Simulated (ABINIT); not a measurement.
# Calculated records

Some values are withheld and marked by numbers in brackets.

### KGeH3 (Pm-3m): zone-centre phonons

The structure is cubic, space group Pm-3m (No. 221). The conventional cell has a = 4.075 Å, b = 4.075 Å, c = 4.075 Å, α = 90.00°, β = 90.00°, γ = 90.00°. K has 12 H at 2.88 Å nearest. Nearest to Ge lie 6 H at 2.04 Å. H has 2 Ge at 2.04 Å and 4 K at 2.88 Å and 8 H at 2.88 Å nearest. Farther neighbours are not listed.

```
method                                                                 : DFT PBE, scalar-relativistic, plane waves, PseudoDojo norm-conserving pseudopotentials
program                                                                : ABINIT 10.8.3
settings of one run                                                    : cutoff 43 Ha, 6×6×6 k-mesh, ecutsm 3 Ha, nonlocal form spherical harmonics, methfessel-paxton occupations, smearing width 0.01 Ha, q point (0, 0, 0), tolvrs 1.00e-10
notes                                                                  : The structure was built from a prototype and need not be the compound’s stable phase. In a metal the frequencies hang on the k mesh and the smearing, most of all near Kohn anomalies.
space group after relaxation                                           : Pm-3m
volume per atom                                                        : 13.5 Å³
highest optical zone-centre mode (no LO-TO term)                       : 693.6 cm⁻¹
lowest optical zone-centre mode                                        : [1]
imaginary optical modes at the zone centre (no q mesh in this session) : yes
```

**Question.** What are the withheld values?

[1] lowest optical zone-centre mode (KGeH3): -1594 cm⁻¹. At the PBE level the optical modes of KGeH3 (Pm-3m) at the zone centre run from 1594i to 694 cm⁻¹, so the structure is a saddle point, with 3 modes beyond 10i cm⁻¹ there.

Wall times in the study that this comes from, which may hold more runs than are used here (ABINIT, PBE, KGeH3, 5 atoms), on shared hosts:

| run | k-mesh | cutoff | hardware | runs | wall time |
| --- | --- | --- | --- | --- | --- |
| single point | 4×4×4 | 43 Ha | 4 MPI ranks of Arm Neoverse V1 | 1 | 19 s |
| relax cell and atoms | 4×4×4 | 34.4 Ha | 4 MPI ranks of Arm Neoverse V1 | 2 | 16 s to 2 min each |
| relax cell and atoms | 6×6×6 | 43 Ha | 4 MPI ranks of Arm Neoverse V1 | 1 | 91 s |
| single point | 6×6×6 | 43 Ha | 4 MPI ranks of Arm Neoverse V1 | 1 | 29 s |
| zone-centre linear response | 6×6×6 | 43 Ha | 4 MPI ranks of Arm Neoverse V1 | 1 | 3.2 min |
| zone-centre analysis | 6×6×6 | 43 Ha | 1 thread of Arm Neoverse V1 | 2 | 0.51 to 0.53 s each |

Each time is that of one step. Some steps read the files of earlier runs, which need not all be listed here.

[Host names and launcher messages were left out of these logs when they were recorded.]

[Logs are printed without paths, hosts, clocks, repeated set-up lines and the standing remarks that a program may print on its own settings, such as how far it seeks lower states.]

[Hosts, paths, dates, database ids (printed as entryN), source tags and the programs' standing remarks are cut or masked in the printed files.]
